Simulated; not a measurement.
# 2H-MoSSe bilayer (2H stacking) in a perpendicular field, part 3 of 4

Aim: how the 2H-MoSSe bilayer (2H stacking) screens a field along its normal, and what the field does to its bands. A positive field points along +c.

Plane-wave DFT, PBE-D3(BJ), built-in PAW (set soft_1); PAW set soft_1 (the session's first sound run).

So far, gap along the path (eV): step 3 (atoms held, field 0) 0.871; step 5 (field -0.03 V/Å) 0.888; step 6 (field 0.15 V/Å) 0.781; step 7 (field 0.25 V/Å) 0.716; step 8 (field -0.25 V/Å) 0.995.

**9. Response, atoms held**

This step: plane-wave DFT, PBE-D3(BJ), built-in PAW (set soft_1); response to a field along the normal, atoms held; PAW set soft_1.

The dipoles give the slope, and the difference of two potentials shows where the field is screened.

This step gave:

```yaml
equivalent_conductor_thickness_p_eps_0ae: 10.81 Å
distance_between_the_outer_atoms: 9.458 Å
```

Dipole of the cell against applied field:

| applied field (V/Å) | dipole of the cell (e·Å) |
| --- | --- |
| -0.250 | -0.203 |
| -0.030 | -0.0855 |
| 0.000 | -0.0694 |
| 0.030 | -0.0534 |
| 0.150 | 0.0108 |
| 0.250 | 0.0643 |

Local field over the applied field, running mean. From the potentials at -0.03 and 0.03 V/Å; running mean over 2.5 Å. Local field over applied field against z:

| z (Å) | local field over applied field |
| --- | --- |
| 4.5 | 0.998 |
| 5.0 | 0.995 |
| 5.5 | 0.985 |
| 6.0 | 0.960 |
| 6.5 | 0.899 |
| 7.0 | 0.781 |
| 7.5 | 0.619 |
| 8.0 | 0.443 |
| 8.5 | 0.270 |
| 9.0 | 0.136 |
| 9.5 | 0.0671 |
| 10.0 | 0.0397 |
| 10.5 | 0.0304 |
| 11.0 | 0.0385 |
| 11.5 | 0.0575 |
| 12.0 | 0.0942 |
| 12.5 | 0.160 |
| 13.0 | 0.222 |
| 13.5 | 0.249 |
| 14.0 | 0.243 |
| 14.5 | 0.199 |
| 15.0 | 0.128 |
| 15.5 | 0.0713 |
| 16.0 | 0.0444 |
| 16.5 | 0.0335 |
| 17.0 | 0.0352 |
| 17.5 | 0.0549 |
| 18.0 | 0.0933 |
| 18.5 | 0.186 |
| 19.0 | 0.335 |
| 19.5 | 0.511 |
| 20.0 | 0.684 |
| 20.5 | 0.833 |
| 21.0 | 0.929 |
| 21.5 | 0.974 |
| 22.0 | 0.991 |
| 22.5 | 0.997 |
| 23.0 | 0.999 |

Electrons, planar mean, per unit field. Table of induced electron density by z:

| z (Å) | induced electron density (e/Å³ per V/Å) |
| --- | --- |
| 5 | 2.2e-5 |
| 6 | 1.9e-4 |
| 7 | 0.00128 |
| 8 | 0.00356 |
| 9 | 8.6e-4 |
| 10 | -7.1e-4 |
| 11 | 2.5e-4 |
| 12 | -6.9e-4 |
| 13 | -0.00190 |
| 14 | 0.00139 |
| 15 | 8.3e-4 |
| 16 | -3.5e-4 |
| 17 | 1.8e-4 |
| 18 | -5.1e-4 |
| 19 | -0.00229 |
| 20 | -0.00215 |
| 21 | -3.4e-4 |
| 22 | -4.0e-5 |
| 23 | -4.1e-6 |

The smaller of the gaps on the path and on the k-mesh, counted as 0 under 0.03 eV. Gap against applied field:

| applied field (V/Å) | gap (eV) |
| --- | --- |
| -0.250 | 0.995 |
| -0.030 | 0.888 |
| 0.000 | 0.871 |
| 0.030 | 0.854 |
| 0.150 | 0.781 |
| 0.250 | 0.716 |

By hand: between -0.03 and 0.03 V/Å the dipole changes by 0.03206 e·Å, a slope of 0.5343 e·Å²/V. A perfect conductor of thickness t has p = ε₀AEt, so t = 180.95 × 0.5343 / 8.947 = 10.81 Å (e/ε₀ = 180.95 V·Å, A in Å²).

The induced dipole is that of a conductor 10.81 Å thick.

**10. Relaxing in the field, field 0.1 V/Å**

This step: plane-wave DFT, PBE-D3(BJ), built-in PAW (set soft_1); PAW set soft_1.

Now the atoms may follow the field. A weak field makes forces of meV/Å to tens of meV/Å, so the force tolerance is set well below the usual one.

input.yaml

```yaml
crystal:
  lattice:
    - [3.2141734825, 0.0, 0.0]
    - [-1.6070867413, 2.783555888, 0.0]
    - [0.0, 0.0, 27.4576133397]
  atoms:
    - { symbol: Se, position: [0.3333333333, 0.6666666667, 0.3277779423] }
    - { symbol: Mo, position: [0.0, 0.0, 0.3900356827] }
    - { symbol: S, position: [0.3333333333, 0.6666666667, 0.445861572] }
    - { symbol: Se, position: [0.0, 0.0, 0.5541143924] }
    - { symbol: Mo, position: [0.3333333333, 0.6666666667, 0.6163523216] }
    - { symbol: S, position: [0.0, 0.0, 0.6722220577] }
kpoints:
  mp_grid: { grid: [12, 12, 1] }
hamiltonian:
  xc: pbe
  dispersion: d3bj
  pseudopotentials: { kind: paw, paw: { folder: soft_1 } }
scf:
  occupations: { method: fermi_dirac, width: 0.05 }
  convergence: { dr2_threshold: 1.0e-10 }
efield:
  axis: 3
  dipole_correction: true
  ramp_position: 0.9545
  ramp_width: 0.0856
  amplitude: 0.1
relax:
  f_tol: 0.001
  max_steps: 60
output:
  write_potential: true
  write_density: true
  volumetric_format: npy
```

The run is started by

```
$ dft run input.yaml --threads 4 --pin off --max-ram 6144MiB --backend cpu --events-out ev --progress --plain --runs-dir out
```

Numbers of over 12 decimals in the logs are rounded to 6 here.

Log:

```text
[...]
Crystal: 6 atoms, lattice volume = 245.659 Å³
Basis set: ecut = 420 eV, 4867 PW (Γ), exchange–correlation on 48×48×384 points (8 copies of the dense FFT grid, shifted against one another)
Bands: 44, of which v1, the nominal top of the filled ones, is band 36 counted from 1 (35 counted from 0)
Symmetry: 6 space group operations
[...]
k-points: 19 of 144 (time reversal used)
[...]
SCF iter   1: F=—  HF=-22663.803156 eV  |F-HF|=—  |Δ(HF+E_count)|=         —  Δρ=5.36e-2  dr2=1.09e1  ethr=3.10e-3  p=0.058 e·Å  D=4.30e-2 V/Å  ΔV_dip=-1.18 eV  dr2_dipole=1.88e-1  V_vac-E_F(+/−)=5.75/4.48 eV  ⟨swp⟩=12.8  Hψ=4345  notcnv=0
[...]
SCF iter  18: F=-22661.353057 eV  HF=-22661.353057 eV  |F-HF|=4.73e-11  |Δ(HF+E_count)|=  4.00e-11  Δρ=4.48e-8  dr2=1.09e-11  ethr=1.00e-12  p=-0.016 e·Å  D=-1.18e-2 V/Å  ΔV_dip=0.32 eV  dr2_dipole=4.44e-12  V_vac-E_F(+/−)=6.11/3.34 eV  ⟨swp⟩=7.2  Hψ=3957  notcnv=0
SCF 1 converged in 18 iterations: F = -22661.353057 eV  dr2 = 1.09e-11
[...]
relax step   1: F+E_penalty+E_count = -22661.35305652 eV  Δ(F+E_penalty+E_count) = +0.000e0 eV  max|allowed force component| = 1.121e-2 eV/Å  Δτ_max = 0.0000 Å  (18 SCF iters, accepted)
[...]
SCF iter   8: F=-22661.353059 eV  HF=-22661.353059 eV  |F-HF|=8.37e-11  |Δ(HF+E_count)|=  3.53e-10  Δρ=8.18e-8  dr2=3.64e-11  ethr=1.00e-12  p=-0.016 e·Å  D=-1.17e-2 V/Å  ΔV_dip=0.32 eV  dr2_dipole=1.05e-12  V_vac-E_F(+/−)=6.11/3.34 eV  ⟨swp⟩=6.9  Hψ=4425  notcnv=0
SCF 2 converged in 8 iterations: F = -22661.353059 eV  dr2 = 3.64e-11
relax step   2: F+E_penalty+E_count = -22661.35305896 eV  Δ(F+E_penalty+E_count) = -2.441e-6 eV  max|allowed force component| = 4.935e-3 eV/Å  Δτ_max = 0.0004 Å  (8 SCF iters, accepted)
SCF iter   1: F=—  HF=-22661.353065 eV  |F-HF|=—  |Δ(HF+E_count)|=         —  Δρ=2.66e-5  dr2=1.44e-6  ethr=3.23e-8  p=-0.016 e·Å  D=-1.17e-2 V/Å  ΔV_dip=0.32 eV  dr2_dipole=2.38e-8  V_vac-E_F(+/−)=6.11/3.34 eV  ⟨swp⟩=2.1  Hψ=1474  notcnv=0  defer=24
[...]
SCF iter   8: F=-22661.353060 eV  HF=-22661.353060 eV  |F-HF|=2.91e-11  |Δ(HF+E_count)|=  1.09e-11  Δρ=5.37e-8  dr2=1.45e-11  ethr=1.00e-12  p=-0.016 e·Å  D=-1.17e-2 V/Å  ΔV_dip=0.32 eV  dr2_dipole=1.58e-12  V_vac-E_F(+/−)=6.11/3.34 eV  ⟨swp⟩=7.9  Hψ=4297  notcnv=0
SCF 3 converged in 8 iterations: F = -22661.353060 eV  dr2 = 1.45e-11
relax step   3: F+E_penalty+E_count = -22661.35306024 eV  Δ(F+E_penalty+E_count) = -1.279e-6 eV  max|allowed force component| = 7.797e-4 eV/Å  Δτ_max = 0.0005 Å  (8 SCF iters, accepted)
[...]
the band table was solved once a step of the walk had ended and its energy, with any forces and stress, was formed, with the checks that follow a solve (4345 applications of the Hamiltonian). They found nothing against the state; the energy, forces and stress were not computed again (output.eigenvalues in the input reference)
SCF converged after 8 iterations
Free energy (F): -22661.353060 eV
[...]
Internal energy: -22661.353043 eV  (E = F + TS)
E sigma→0 (E₀):  -22661.353052 eV
Entropy (-TS):   -0.000017 eV (-0.003 meV/atom)
Fermi energy:    2.962245 eV
Dipole field:    D = -0.011709 V/Å  (p = -0.015896 e·Å, saw-weighted, corrected)
Work function:   not extracted (applied field tilts the vacuum); planar V_es + V_field profile in the machine report
[...]
--- Forces (eV/Å), atoms counted from 1 ---
  atom   1  Se     0.00000000    -0.00000000     0.00019821
  atom   2  Mo     0.00000000     0.00000000     0.00023534
  atom   3  S      0.00000000    -0.00000000    -0.00077955
  atom   4  Se    -0.00000000     0.00000000     0.00043534
  atom   5  Mo    -0.00000000    -0.00000000     0.00033101
  atom   6  S      0.00000000     0.00000000    -0.00041975
  max |Σ_I F_I| component: 5.87e-7 eV/Å
--- Band table (eV; the first three rows and the last of 19) ---
  k-point 0: bands = [... 32 lower, 1.3130, 1.3130, 1.9589, 2.6009, 4.6031, 4.6031, 4.9554, 4.9554, ... 4 higher]
  k-point 1: bands = [... 32 lower, 1.1732, 1.2726, 1.9934, 2.4823, 4.4452, 4.5944, 4.6732, 4.9055, ... 4 higher]
  k-point 2: bands = [... 32 lower, 0.9374, 1.1695, 1.7266, 2.1744, 3.9038, 4.3785, 4.4294, 4.8507, ... 4 higher]
  k-point 18: bands = [... 32 lower, -0.2117, 0.3206, 1.7268, 2.4436, 3.4177, 4.1369, 4.4185, 5.1085, ... 4 higher]
--- Relaxed structure (3 steps of the walk, 3 accepted, 0 SCFs on fresh bases) ---
  F+E_penalty+E_count = -22661.35306024 eV   max|allowed force component| = 7.797e-4 eV/Å
  atoms:
    - { symbol: Se, position: [0.333333, 0.666667, 0.327797] }
    - { symbol: Mo, position: [0, -2.7753803150375613e-17, 0.390039] }
    - { symbol: S, position: [0.333333, 0.666667, 0.445880] }
    - { symbol: Se, position: [0, -2.775869667464154e-17, 0.554108] }
    - { symbol: Mo, position: [0.333333, 0.666667, 0.616331] }
    - { symbol: S, position: [0, -2.776199659696916e-17, 0.672209] }
```

Run time: 17 s. Hardware: 4 threads of Arm Neoverse V2, shared host; peak memory 0.6 GiB.

No atom moved by 0.005 Å in the relaxation.

This step gave:

| Property | Result |
| --- | --- |
| dipole along the normal | -0.01590 e·Å |

The relaxation took 3 steps and lowered the energy by 3.7e-6 eV; the largest force on the free atoms ends at 7.8e-4 eV/Å.

The dipole is -0.0159 e·Å, 0.0535 e·Å from its value without field, and the gap on the mesh 0.813 eV.

**11. Relaxing in the field, field -0.1 V/Å**

The opposite sign, again from the field-free geometry; the difference of the two cancels what relaxes without a field.

Edit input.yaml of step 10 so:

```diff
@@ -26,3 +26,3 @@
   ramp_width: 0.0856
-  amplitude: 0.1
+  amplitude: -0.1
 relax:
```

Log:

```text
[...]
Crystal: 6 atoms, lattice volume = 245.659 Å³
Basis set: ecut = 420 eV, 4867 PW (Γ), exchange–correlation on 48×48×384 points (8 copies of the dense FFT grid, shifted against one another)
Bands: 44, of which v1, the nominal top of the filled ones, is band 36 counted from 1 (35 counted from 0)
Symmetry: 6 space group operations
[...]
F+E_penalty+E_count = -22661.36694448 eV   max|allowed force component| = 5.696e-4 eV/Å
  atoms:
    - { symbol: Se, position: [0.333333, 0.666667, 0.327743] }
    - { symbol: Mo, position: [0, -2.776920578854432e-17, 0.390008] }
    - { symbol: S, position: [0.333333, 0.666667, 0.445819] }
    - { symbol: Se, position: [0, -2.7739965231936873e-17, 0.554146] }
    - { symbol: Mo, position: [0.333333, 0.666667, 0.616394] }
    - { symbol: S, position: [0, -2.7740042026054723e-17, 0.672253] }
[key lines of the parts left out:]
SCF converged after 6 iterations
Free energy (F): -22661.366944 eV
Fermi energy:    2.973871 eV
Dipole field:    D = -0.090537 V/Å  (p = -0.122913 e·Å, saw-weighted, corrected)
```

Run time: 20 s. Hardware: 4 threads; peak memory 0.6 GiB.

No atom moved by 0.005 Å in the relaxation.

This step gave:

```
dipole along the normal : -0.1229 e·Å
```

The relaxation took 4 steps and lowered the energy by 3.7e-6 eV; the largest force on the free atoms ends at 5.7e-4 eV/Å.

The dipole is -0.123 e·Å, -0.0535 e·Å from its value without field, and the gap on the mesh 0.926 eV.

**12. Response, atoms relaxed**

This step: plane-wave DFT, PBE-D3(BJ), built-in PAW (set soft_1); response to a field along the normal, atoms relaxed; PAW set soft_1.

The same analysis on the two relaxed runs holds the ionic part too; their mesh is coarser, so small differences from the held value can come from that.

Numbers from this step:

* equivalent conductor thickness p/(ε₀AE): 10.82 Å
* distance between the outer atoms: 9.459 Å

The dipole of the cell by applied field:

| applied field (V/Å) | dipole of the cell (e·Å) |
| --- | --- |
| -0.1000 | -0.123 |
| 0.1000 | -0.0159 |

Local field over the applied field, running mean. From the potentials at -0.1 and 0.1 V/Å; running mean over 2.5 Å. Table of local field over applied field by z:

| z (Å) | local field over applied field |
| --- | --- |
| 4.5 | 0.998 |
| 5.0 | 0.995 |
| 5.5 | 0.986 |
| 6.0 | 0.962 |
| 6.5 | 0.911 |
| 7.0 | 0.816 |
| 7.5 | 0.615 |
| 8.0 | 0.448 |
| 8.5 | 0.258 |
| 9.0 | 0.151 |
| 9.5 | 0.0282 |
| 10.0 | 0.0211 |
| 10.5 | 0.0553 |
| 11.0 | 0.0439 |
| 11.5 | -0.0269 |
| 12.0 | 0.0721 |
| 12.5 | 0.168 |
| 13.0 | 0.163 |
| 13.5 | 0.241 |
| 14.0 | 0.291 |
| 14.5 | 0.208 |
| 15.0 | 0.0691 |
| 15.5 | 0.0584 |
| 16.0 | 0.110 |
| 16.5 | 0.0717 |
| 17.0 | 0.0503 |
| 17.5 | 0.146 |
| 18.0 | 0.161 |
| 18.5 | 0.136 |
| 19.0 | 0.304 |
| 19.5 | 0.509 |
| 20.0 | 0.657 |
| 20.5 | 0.799 |
| 21.0 | 0.922 |
| 21.5 | 0.972 |
| 22.0 | 0.990 |
| 22.5 | 0.997 |
| 23.0 | 0.999 |

Electrons, planar mean, per unit field. The induced electron density by z:

| z (Å) | induced electron density (e/Å³ per V/Å) |
| --- | --- |
| 4.5 | 7.3e-6 |
| 5.0 | 2.0e-5 |
| 5.5 | 6.6e-5 |
| 6.0 | 1.9e-4 |
| 6.5 | 4.8e-4 |
| 7.0 | 0.00113 |
| 7.5 | 0.00198 |
| 8.0 | 9.1e-4 |
| 8.5 | -0.0124 |
| 9.0 | 9.3e-4 |
| 9.5 | 0.0132 |
| 10.0 | -0.00299 |
| 10.5 | -0.00385 |
| 11.0 | 0.00471 |
| 11.5 | -1.9e-5 |
| 12.0 | -2.0e-4 |
| 12.5 | 2.7e-4 |
| 13.0 | 0.00214 |
| 13.5 | 9.9e-4 |
| 14.0 | 0.00280 |
| 14.5 | 0.00502 |
| 15.0 | 0.0298 |
| 15.5 | -0.0232 |
| 16.0 | 0.00196 |
| 16.5 | 0.0132 |
| 17.0 | -0.00291 |
| 17.5 | -0.0110 |
| 18.0 | -0.00170 |
| 18.5 | -0.00204 |
| 19.0 | -0.00494 |
| 19.5 | -0.00542 |
| 20.0 | -0.00258 |
| 20.5 | -1.0e-3 |
| 21.0 | -3.6e-4 |
| 21.5 | -1.2e-4 |
| 22.0 | -4.1e-5 |
| 22.5 | -1.3e-5 |
| 23.0 | -3.3e-6 |

The induced dipole is that of a conductor 10.82 Å thick.

**13. Same geometry, cutoff 420 eV, functional LDA**

This step: plane-wave DFT, LDA, built-in PAW (set soft_1); PAW set soft_1.

The geometry is kept and the functional is LDA; other changes against the main runs: SCF threshold 1.0e-10 → 1.0e-09 eV, k-mesh 18×18×1 → 6×6×1 and no dispersion term, which doesn't act on the electrons.

input.yaml, the sections that differ from step 11:

```yaml
kpoints:
  mp_grid: { grid: [6, 6, 1] }
hamiltonian:
  xc: lda
  pseudopotentials: { kind: paw, paw: { folder: soft_1 }, xc_functional: pbe }
scf:
  occupations: { method: fermi_dirac, width: 0.05 }
  convergence: { dr2_threshold: 1.0e-09 }
efield:
  axis: 3
  dipole_correction: true
  ramp_position: 0.9545
  ramp_width: 0.0856
  amplitude: 0.1
# crystal, output: as in step 11
# relax: removed
```

Log:

```text
[...]
Crystal: 6 atoms, lattice volume = 245.659 Å³
Basis set: ecut = 420 eV, 4867 PW (Γ)
Bands: 44, of which v1, the nominal top of the filled ones, is band 36 counted from 1 (35 counted from 0)
Symmetry: 6 space group operations
[...]
k-points: 7 of 36 (time reversal used)
[...]
SCF iter   1: F=—  HF=-22198.950345 eV  |F-HF|=—  |Δ(HF+E_count)|=         —  Δρ=5.40e-2  dr2=1.08e1  ethr=3.10e-3  p=0.058 e·Å  D=4.30e-2 V/Å  ΔV_dip=-1.18 eV  dr2_dipole=1.34e-1  V_vac-E_F(+/−)=6.03/4.76 eV  ⟨swp⟩=12.1  Hψ=1574  notcnv=0
[...]
SCF iter  16: F=-22196.305144 eV  HF=-22196.305144 eV  |F-HF|=2.44e-10  |Δ(HF+E_count)|=  4.73e-11  Δρ=1.91e-7  dr2=2.77e-10  ethr=1.39e-12  p=-0.012 e·Å  D=-8.70e-3 V/Å  ΔV_dip=0.24 eV  dr2_dipole=1.49e-11  V_vac-E_F(+/−)=6.33/3.64 eV  ⟨swp⟩=2.0  Hψ=562  notcnv=0
SCF 1 converged in 16 iterations: F = -22196.305144 eV  dr2 = 2.77e-10
[...]
SCF converged after 16 iterations
Free energy (F): -22196.305144 eV
[...]
Internal energy: -22196.305097 eV  (E = F + TS)
E sigma→0 (E₀):  -22196.305121 eV
Entropy (-TS):   -0.000047 eV (-0.008 meV/atom)
Fermi energy:    2.691048 eV
Dipole field:    D = -0.008697 V/Å  (p = -0.011808 e·Å, saw-weighted, corrected)
Work function:   not extracted (applied field tilts the vacuum); planar V_es + V_field profile in the machine report
[...]
--- Band table (eV; the first three rows and the last of 7) ---
  k-point 0: bands = [... 32 lower, 1.0336, 1.0336, 1.7067, 2.3393, 4.3718, 4.3718, 4.7081, 4.7081, ... 4 higher]
  k-point 1: bands = [... 32 lower, 0.6571, 0.9079, 1.4931, 1.8991, 3.6324, 4.1023, 4.1931, 4.5662, ... 4 higher]
  k-point 2: bands = [... 32 lower, 0.4748, 0.6845, 1.1534, 1.2479, 3.5459, 3.6850, 4.2630, 4.3683, ... 4 higher]
  k-point 6: bands = [... 32 lower, -0.4415, 0.0726, 1.4780, 2.1527, 3.1684, 3.8454, 4.1296, 4.8632, ... 4 higher]
```

Wall time 3.3 s (4 threads); peak memory 0.53 GiB; 12 s of CPU time.

Numbers from this step:

```
dipole along the normal : -0.01181 e·Å
```

The dipole is -0.0118 e·Å.

**14. Same geometry, cutoff 420 eV, functional LDA (run 2)**

The same run in the opposite field.

Edit input.yaml of step 13 so:

```diff
@@ -25,3 +25,3 @@
   ramp_width: 0.0856
-  amplitude: 0.1
+  amplitude: -0.1
 output:
```

Log:

```text
[...]
Crystal: 6 atoms, lattice volume = 245.659 Å³
Basis set: ecut = 420 eV, 4867 PW (Γ)
Bands: 44, of which v1, the nominal top of the filled ones, is band 36 counted from 1 (35 counted from 0)
Symmetry: 6 space group operations
[...]
k-points: 7 of 36 (time reversal used)
[...]
k-point 0: bands = [... 32 lower, 0.9604, 0.9604, 1.6867, 2.3025, 4.4390, 4.4390, 4.7890, 4.7890, ... 4 higher]
  k-point 1: bands = [... 32 lower, 0.5874, 0.8986, 1.5025, 1.8159, 3.7185, 4.1271, 4.2641, 4.5301, ... 4 higher]
  k-point 2: bands = [... 32 lower, 0.5513, 0.7044, 1.0814, 1.1655, 3.6179, 3.7581, 4.2264, 4.2954, ... 4 higher]
  k-point 6: bands = [... 32 lower, -0.4233, -0.0018, 1.5520, 2.0811, 3.2426, 3.7717, 4.1812, 4.9396, ... 4 higher]
[key lines of the parts left out:]
SCF converged after 15 iterations
Free energy (F): -22196.318240 eV
Fermi energy:    2.705518 eV
Dipole field:    D = -0.087723 V/Å  (p = -0.119092 e·Å, saw-weighted, corrected)
```

It took 3.2 s on 4 threads; peak memory 0.53 GiB.

The dipole is -0.119 e·Å.

**15. Response at this level**

This step: plane-wave DFT, LDA, built-in PAW (set soft_1); response to a field along the normal, atoms held; PAW set soft_1.

The two signs of the field give the slope at this level.

This step gave:

| Item | Value |
| --- | --- |
| equivalent conductor thickness p/(ε₀AE) | 10.85 Å |
| distance between the outer atoms | 9.458 Å |

The induced dipole is that of a conductor 10.85 Å thick.

**16. Same geometry, cutoff 420 eV, functional PBE**

This step: plane-wave DFT, PBE, built-in PAW (set soft_1); PAW set soft_1.

The geometry is kept and the functional is PBE; other changes against the main runs: SCF threshold 1.0e-10 → 1.0e-09 eV, k-mesh 18×18×1 → 6×6×1 and no dispersion term, which doesn't act on the electrons.

Edit input.yaml of step 14 so:

```diff
@@ -15,4 +15,4 @@
 hamiltonian:
-  xc: lda
-  pseudopotentials: { kind: paw, paw: { folder: soft_1 }, xc_functional: pbe }
+  xc: pbe
+  pseudopotentials: { kind: paw, paw: { folder: soft_1 } }
 scf:
@@ -25,3 +25,3 @@
   ramp_width: 0.0856
-  amplitude: -0.1
+  amplitude: 0.1
 output:
```

Log:

```text
[...]
Crystal: 6 atoms, lattice volume = 245.659 Å³
Basis set: ecut = 420 eV, 4867 PW (Γ)
Bands: 44, of which v1, the nominal top of the filled ones, is band 36 counted from 1 (35 counted from 0)
Symmetry: 6 space group operations
[...]
k-points: 7 of 36 (time reversal used)
[...]
k-point 0: bands = [... 32 lower, 1.3129, 1.3129, 1.9600, 2.5999, 4.6059, 4.6059, 4.9576, 4.9576, ... 4 higher]
  k-point 1: bands = [... 32 lower, 0.9383, 1.1696, 1.7275, 2.1737, 3.9053, 4.3805, 4.4324, 4.8503, ... 4 higher]
  k-point 2: bands = [... 32 lower, 0.7027, 0.9287, 1.4196, 1.5285, 3.8134, 3.9303, 4.5626, 4.6522, ... 4 higher]
  k-point 6: bands = [... 32 lower, -0.2115, 0.3196, 1.7300, 2.4438, 3.4191, 4.1356, 4.4205, 5.1116, ... 4 higher]
[key lines of the parts left out:]
SCF converged after 16 iterations
Free energy (F): -22658.988302 eV
Fermi energy:    2.958338 eV
Dipole field:    D = -0.011530 V/Å  (p = -0.015653 e·Å, saw-weighted, corrected)
```

The job ended after 3.4 s (4 threads; peak memory 0.55 GiB).

The dipole is -0.0157 e·Å.

**17. Same geometry, cutoff 420 eV, functional PBE (run 2)**

The same run in the opposite field.

Edit input.yaml of step 16 so:

```diff
@@ -25,3 +25,3 @@
   ramp_width: 0.0856
-  amplitude: 0.1
+  amplitude: -0.1
 output:
```

Log:

```text
[...]
Crystal: 6 atoms, lattice volume = 245.659 Å³
Basis set: ecut = 420 eV, 4867 PW (Γ)
Bands: 44, of which v1, the nominal top of the filled ones, is band 36 counted from 1 (35 counted from 0)
Symmetry: 6 space group operations
[...]
k-points: 7 of 36 (time reversal used)
[...]
k-point 0: bands = [... 32 lower, 1.2375, 1.2375, 1.9462, 2.5574, 4.6759, 4.6759, 5.0424, 5.0424, ... 4 higher]
  k-point 1: bands = [... 32 lower, 0.8664, 1.1602, 1.7377, 2.0882, 3.9948, 4.4124, 4.5066, 4.8092, ... 4 higher]
  k-point 2: bands = [... 32 lower, 0.7825, 0.9488, 1.3455, 1.4444, 3.8897, 4.0067, 4.5230, 4.5772, ... 4 higher]
  k-point 6: bands = [... 32 lower, -0.1996, 0.2435, 1.8074, 2.3699, 3.4966, 4.0600, 4.4775, 5.1911, ... 4 higher]
[key lines of the parts left out:]
SCF converged after 17 iterations
Free energy (F): -22659.002131 eV
Fermi energy:    2.972202 eV
Dipole field:    D = -0.090326 V/Å  (p = -0.122626 e·Å, saw-weighted, corrected)
```

Elapsed: 3.5 s, on 4 threads; peak memory 0.54 GiB; 13 s of CPU time.

The dipole is -0.123 e·Å.

**18. Response at this level**

This step: plane-wave DFT, PBE, built-in PAW (set soft_1); response to a field along the normal, atoms held; PAW set soft_1.

The induced dipole is that of a conductor 10.82 Å thick.

(Part 3 of 4 ends here.)

[Logs are printed without paths, hosts, clocks, repeated set-up lines and the standing remarks that a program may print on its own settings, such as how far it seeks lower states.]

[Hosts, paths, dates, database ids (printed as entryN), source tags and the programs' standing remarks are cut or masked in the printed files.]

[Maps of the electrostatic potential energy from the program leave out the sawtooth potential of an applied field or a dipole correction, so their vacuum need not be flat; planar profiles and work functions include it.]
